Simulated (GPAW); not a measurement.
Computed results, one entry a study.

**Zr2CO2 MXene monolayer: work function by functional and basis**

The cell holds 5 atoms: 2 O, 2 Zr and 1 C. Its edges and angles: a = 3.282 Å, b = 3.282 Å, c = 20.642 Å, α = 90.0°, β = 90.0°, γ = 120.0°. Vacuum lies along c.

* method: GPAW, PAW setups; slab in vacuum (and 2 further levels or steps)
* program: GPAW 26.7.0
* settings of one run: mode pw, cutoff 500 eV, PBE, k mesh (12, 12), fermi-dirac smearing, smearing width 0.05 eV, nbands 160, dipole on, probe 5.8 Å, vac 8 Å
* cost: 10 runs, 20 min in all on 1 thread of AMD EPYC 7B13 (Zen 3), shared host (the runs of this entry)
* notes: Work functions of a gapped slab move with the place of the Fermi level in the gap; over the runs without a planted fault the highest filled level on the mesh lies 5.17 (RPBE) to 5.82 eV (vdW-DF2) under the upper vacuum level. The layer’s cell and atoms come from the relaxation; spin-orbit coupling and temperature are left out.
* work function, upper and lower face (Fermi level placed in the gap by the smearing): 4.881 and 4.890 eV
* ionisation energy from the upper face (highest filled level on the mesh): 5.32 eV
* electron affinity from the upper face (lowest empty Kohn-Sham level on the mesh): 4.39 eV
* dipole along the normal: 4.4e-4 e Å

With plane waves and PBE the ionisation energy from the upper face is 5.32 eV and the Kohn-Sham electron affinity 4.39 eV. The levels nearest the Fermi level on the mesh lie 0.924 eV apart, so the slab is gapped there: the smearing puts the Fermi level inside the gap, and from either face the ionisation energy is the work function plus 0.44 eV. Both are Kohn-Sham levels on the mesh, and semilocal gaps are too small, so the affinity tends to come out too large and the ionisation energy too small.

[Hosts, paths, dates, database ids (printed as entryN), source tags and the programs' standing remarks are cut or masked in the printed files.]
